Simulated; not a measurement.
## GaS/GaS (GaSe type bilayer): band gap by G0W0 on PBE

Wanted: the fundamental gap of GaS/GaS (GaSe type bilayer) with a many-body correction, and what it costs.

Main program and level: unnamed code; PBE, then G0W0 on it, plane waves, PAW.

This is a report of a sequence of runs, with most program output left out.

**1. Starting point**

The cell holds 8 atoms: 4 Ga and 4 S. Cell: a = 3.593 Å, b = 3.593 Å, c = 47.900 Å, α = 90.0°, β = 90.0°, γ = 120.0°. Regions: layer 1 (GaS), 4 atoms (2 Ga and 2 S); layer 2 (GaS), 4 atoms (2 Ga and 2 S). Vacuum lies along c.

The structure was relaxed with PBE-D3(BJ). The runs that relaxed it are not among those shown. The Coulomb interaction is cut off across the vacuum.

**2. Bands along the symmetry lines**

The cheap functional maps the bands first; the places of the edges decide which points the dearer methods must see.

This step: DFT, PBE, plane waves, PAW; PAW set soft_1.

input.yaml

```yaml
crystal:
  lattice:
    - [3.5934401133, 0.0, 0.0]
    - [-1.7967200567, 3.1120104251, 0.0]
    - [0.0, 0.0, 47.9]
  atoms:
    - { symbol: Ga, position: [0.3333333333, 0.6666666667, 0.4452408482] }
    - { symbol: Ga, position: [0.3333333333, 0.6666666667, 0.3941073508] }
    - { symbol: S, position: [0.6666666667, 0.3333333333, 0.4679390523] }
    - { symbol: S, position: [0.6666666667, 0.3333333333, 0.3713227471] }
    - { symbol: Ga, position: [0.0, 0.0, 0.6058921626] }
    - { symbol: Ga, position: [0.0, 0.0, 0.5547562078] }
    - { symbol: S, position: [0.3333333333, 0.6666666667, 0.6286772529] }
    - { symbol: S, position: [0.3333333333, 0.6666666667, 0.5320696452] }
  periodic: [true, true, false]
kpoints:
  mp_grid: { grid: [6, 6, 1] }
  band_path:
    path:
      - [0, 0, 0]
      - [0.5, 0, 0]
      - [0.3333333333333, 0.3333333333333, 0]
      - [0, 0, 0]
    npoints: 10
hamiltonian:
  xc: pbe
  pseudopotentials: { kind: paw, paw: { folder: soft_1 } }
scf:
  occupations: { method: fermi_dirac, width: 0.02 }
  n_extra_bands: 6
output:
  eigenvalues: true
  write_density: true
  write_potential: true
  elf: true
  volumetric_format: npy
```

Run with:

```sh
$ dft run input.yaml --threads 4 --pin off --max-ram 17510MiB --backend cpu --events-out ev --progress --plain --runs-dir out
```

Elapsed: 29 s, on 4 threads of Arm Neoverse N1, shared host; peak memory 1.1 GiB.

This step gave:

| Item | Value |
| --- | --- |
| filled bands | 38 |
| gap | 2.074 eV |
| valence top at | k = (0.100, 0.000, 0.000) |
| conduction bottom at | M |
| least direct gap | 2.172 eV |
| cell height | 47.9 Å |
| thickness between outer atoms | 12.33 Å |
| ionisation potential (top face) | 5.938 eV |
| electron affinity (top face) | 3.864 eV |

The gap is indirect, with the least direct gap 0.10 eV higher.

The electronic bands at the labelled points (eV, zero at the top of the highest nominally filled band):

| point | band 35 | band 36 | band 37 | band 38 | band 39 | band 40 | band 41 | band 42 |
| --- | --- | --- | --- | --- | --- | --- | --- | --- |
| Γ | -1.05 | -1.05 | -0.75 | -0.03 | 2.14 | 2.52 | 3.27 | 3.35 |
| halfway | -1.76 | -1.69 | -0.55 | -0.29 | 2.81 | 2.96 | 3.18 | 3.28 |
| M | -2.21 | -2.12 | -1.57 | -1.45 | 2.07 | 2.17 | 2.45 | 2.57 |
| halfway | -2.13 | -1.95 | -1.52 | -1.48 | 2.60 | 2.65 | 3.10 | 3.27 |
| K | -1.99 | -1.92 | -1.69 | -1.60 | 2.37 | 2.42 | 3.54 | 3.55 |
| halfway | -2.30 | -2.17 | -0.56 | -0.41 | 3.37 | 3.44 | 3.59 | 3.71 |
| Γ | -1.05 | -1.05 | -0.75 | -0.03 | 2.14 | 2.52 | 3.27 | 3.35 |

ELF in the ca plane at fractional y = 0.667, with atoms of Ga and S within 0.2 Å of it. It is the smooth field of the valence electrons, not physical close to the nuclei.

Ten even steps from '0' (0.00) to '9' (0.91), each cell a mean:
```
00000000000000002467777531111125777752001233
00000000000000012577887531000125778762000112
00000000000000001356776432222224677641013555
00000000000000000123453223465322344310168998
00000000000000000001222112475211222100499857
00000000000000000000121001474100121000699402
00000000000000000000121001475200121000599614
00000000000000000012332223475322233200289989
00000000000000000235665322344323566530036787
```
Columns run along c (16.0 Å, from fractional 0.22 to 0.55 of the cell), rows up along a (3.6 Å). Atoms in or near the plane, at fractional coordinates: Ga at (0.45, 0.33), Ga at (0.39, 0.33), S at (0.53, 0.33).

Electrostatic potential energy in the ca plane at fractional y = 0.667, with atoms of Ga and S within 0.2 Å of it. With pseudopotentials it is smooth inside the atoms' cores, unlike the true potential.

Ten even steps from '0' (-24 eV) to '9' (10 eV), each cell a mean:
```
77777777777777777665545556666655545566666655
77777777777777777665445566666665544566666655
77777777777777777666555555666555555566666655
77777777777777777666553223455322355666665323
77777777777777776666543785343477335666652000
77777777777777776666536999342799725666650000
77777777777777776666534998343699625666651000
77777777777777777666542343354244245666663101
77777777777777777666554444565444455666666544
```
Columns run along c (16.0 Å, from fractional 0.22 to 0.55 of the cell; values clipped at the 3rd and 97th percentile), rows up along a (3.6 Å). Atoms in or near the plane, at fractional coordinates: Ga at (0.45, 0.33), Ga at (0.39, 0.33), S at (0.53, 0.33).

**3. One-shot GW**

G0W0 replaces the xc potential by the self-energy, built once from these orbitals. Only a window of levels is corrected, while the sums run over the empty bands that the input names. This step takes PAW set soft_1 files.

This step: G0W0 on PBE, plane waves, PAW; PAW set soft_1.

input.yaml, the sections that differ from step 2:

```yaml
kpoints:
  mp_grid: { grid: [6, 6, 1] }
scf:
  occupations: { method: fixed }
  convergence: { dr2_threshold: 1.0e-10 }
gw:
  n_empty_bands: 496
  ecut_chi: 55.0
  qp_bands: [v2, c2]
  qp_kpoints: band_edges
  screening: { model: contour_deformation }
# crystal, hamiltonian: as in step 2
# output: removed
```

Run time: 19 min. Hardware: 4 threads; peak memory 6.9 GiB; 73 min of CPU time.

Numbers from this step:

```yaml
bands_summed: 534
plane_waves_in_the_screening_matrix: 489
q_points_in_the_mesh: 36
g0w0_gap_on_the_mesh: 3.065 eV
k_of_the_valence_top: 0, 0, 0
k_of_the_conduction_bottom: 0, -0.5, 0
starting_gap_on_the_mesh: 2.102 eV
z_at_the_valence_top: 0.7656
z_at_the_conduction_bottom: 0.7900
least_direct_g0w0_gap_on_the_computed_points: 3.488 eV
```

The gap on the mesh goes from 2.10 eV to 3.06 eV, a correction of +0.96 eV. Between the two edge states, bare exchange in place of the xc potential would open the gap by 5.83 eV, and correlation takes back 4.86 eV. The start differs from the 2.07 eV found before because this mesh misses an edge.

Limits: finite bands, cutoff and mesh; coarse mesh for a sheet; no spin-orbit coupling. v1 is the top filled band, c1 the lowest empty one. Levels before and after the correction, in eV, zero at the valence-band top of each column:

|  | conduction bottom | valence top |
| --- | --- | --- |
| Kohn-Sham | 2.10 | 0.00 |
| G0W0 | 3.06 | 0.00 |

|  | level | occupation | energy (eV) |
| --- | --- | --- | --- |
| Kohn-Sham | Γ v2 | 2 | -0.723 |
| Kohn-Sham | Γ v1 | 2 | 0.000 |
| Kohn-Sham | Γ c1 | 0 | 2.172 |
| Kohn-Sham | Γ c2 | 0 | 2.549 |
| Kohn-Sham | (0 -0.5 0) v2 | 2 | -1.543 |
| Kohn-Sham | (0 -0.5 0) v1 | 2 | -1.426 |
| Kohn-Sham | (0 -0.5 0) c1 | 0 | 2.102 |
| Kohn-Sham | (0 -0.5 0) c2 | 0 | 2.196 |
| G0W0 | Γ v2 | 2 | -0.878 |
| G0W0 | Γ v1 | 2 | 0.000 |
| G0W0 | Γ c1 | 0 | 3.488 |
| G0W0 | Γ c2 | 0 | 3.936 |
| G0W0 | (0 -0.5 0) v2 | 2 | -1.713 |
| G0W0 | (0 -0.5 0) v1 | 2 | -1.578 |
| G0W0 | (0 -0.5 0) c1 | 0 | 3.065 |
| G0W0 | (0 -0.5 0) c2 | 0 | 3.257 |

The parts of the quasiparticle energy at the two band edges (eV; QP = start + Σx + Σc − Vxc):

| run | edge | start | Σx | Σc | Vxc | Z | QP |
| --- | --- | --- | --- | --- | --- | --- | --- |
| G0W0 | valence top | -5.96 | -16.84 | 1.60 | -14.78 | 0.77 | -6.42 |
| G0W0 | conduction bottom | -3.86 | -8.29 | -3.27 | -12.06 | 0.79 | -3.35 |

The mesh misses an edge: the PBE gap is 2.10 eV on it and 2.07 eV over path and its own mesh together. Taking the shift of +0.96 eV as rigid gives 3.04 eV for the zone.

**4. Spin-orbit coupling**

The many-body steps leave out spin-orbit coupling, so its effect is taken from a two-component run, with twice the bands.

This step: DFT, PBE with spin-orbit coupling, plane waves, PAW; PAW set soft_1.

Changes to input.yaml since step 3:

```diff
@@ -17,13 +17,23 @@
   mp_grid: { grid: [6, 6, 1] }
+  band_path:
+    path:
+      - [0.0, 0.0, 0.0]
+      - [0.5, 0.0, 0.0]
+      - [0.3333333333, 0.3333333333, 0.0]
+      - [0.1, 0.0, 0.0]
+    npoints: 1
 hamiltonian:
   xc: pbe
-  pseudopotentials: { kind: paw, paw: { folder: soft_1 } }
+  pseudopotentials: { kind: paw_fr, paw: { folder: soft_1 } }
 scf:
   occupations: { method: fixed }
-  convergence: { dr2_threshold: 1.0e-10 }
-gw:
-  n_empty_bands: 496
-  ecut_chi: 55.0
-  qp_bands: [v2, c2]
-  qp_kpoints: band_edges
-  screening: { model: contour_deformation }
+  n_extra_bands: 12
+magnetization:
+  noncollinear: true
+  spin_orbit: true
+output:
+  eigenvalues: true
+  write_density: true
+  write_potential: true
+  elf: true
+  volumetric_format: npy
```

It took 2 min on 4 threads; peak memory 3.4 GiB.

This step gave:

| Item | Value |
| --- | --- |
| gap | 2.072 eV |
| valence top at | k = (0.100, 0.000, 0.000) |
| conduction bottom at | M |
| least direct gap | 2.170 eV |
| cell height | 47.9 Å |
| thickness between outer atoms | 12.33 Å |
| ionisation potential (top face) | 5.936 eV |
| electron affinity (top face) | 3.864 eV |

The gap is that of PBE.

With spin-orbit coupling the PBE gap goes from 2.074 eV to 2.072 eV, a change of −0.001 eV, read at the same corners and edge points and on the mesh. Added to the G0W0 gap, 3.037 eV (3.065 eV on the mesh, less 0.028 eV for edges off it), it gives 3.035 eV.

**5. Results**

```json
{"PBE gap": "2.07 eV, indirect", "G0W0 gap on the mesh": "3.06 eV, from k = Γ to k = (0.000, -0.500, 0.000)", "G0W0 gap over the zone (rigid shift)": "3.04 eV", "with the spin-orbit change": "3.04 eV", "GW settings": "6×6×1 mesh, 496 empty bands, screening to 55 eV, PAW set soft_1 files", "known limits": "not at the basis limit; coarse mesh for a sheet"}
```

What this shows: G0W0 changes the gap by +0.96 eV, from 2.10 eV to 3.06 eV on the mesh: the valence edge shifts by −0.46 eV and the conduction edge by +0.50 eV on the run's own scale; in a sheet such absolute shifts are far from their band limit. Z is 0.77 and 0.79 at the edges, as usual for well-defined quasiparticles. The GW step took 19 min, about 39 times the 29 s of the PBE step. The run is at finite bands, cutoff and mesh; with a second rung (237 bands and 30 eV gave 2.98 eV, 534 bands and 55 eV 3.06 eV), a line in one over the bands estimates the limit at 3.13 eV on this mesh. The mesh in the plane is coarse for a sheet; gap and any exciton binding can still move on denser ones.

[Paths, hosts, dates, memory and timing lines, banners, echoed tables and standing remarks are left out of the program output.]

[Logs are printed without paths, hosts, clocks, repeated set-up lines and the standing remarks that a program may print on its own settings, such as how far it seeks lower states.]

[Runs of the session that timed out or met a known fault of the program may be left out.]

[Cells called generated may have been cut or substituted from an entry of the Crystallography Open Database or the Materials Project.]

[Hosts, paths, dates, database ids (printed as entryN), source tags and the programs' standing remarks are cut or masked in the printed files.]
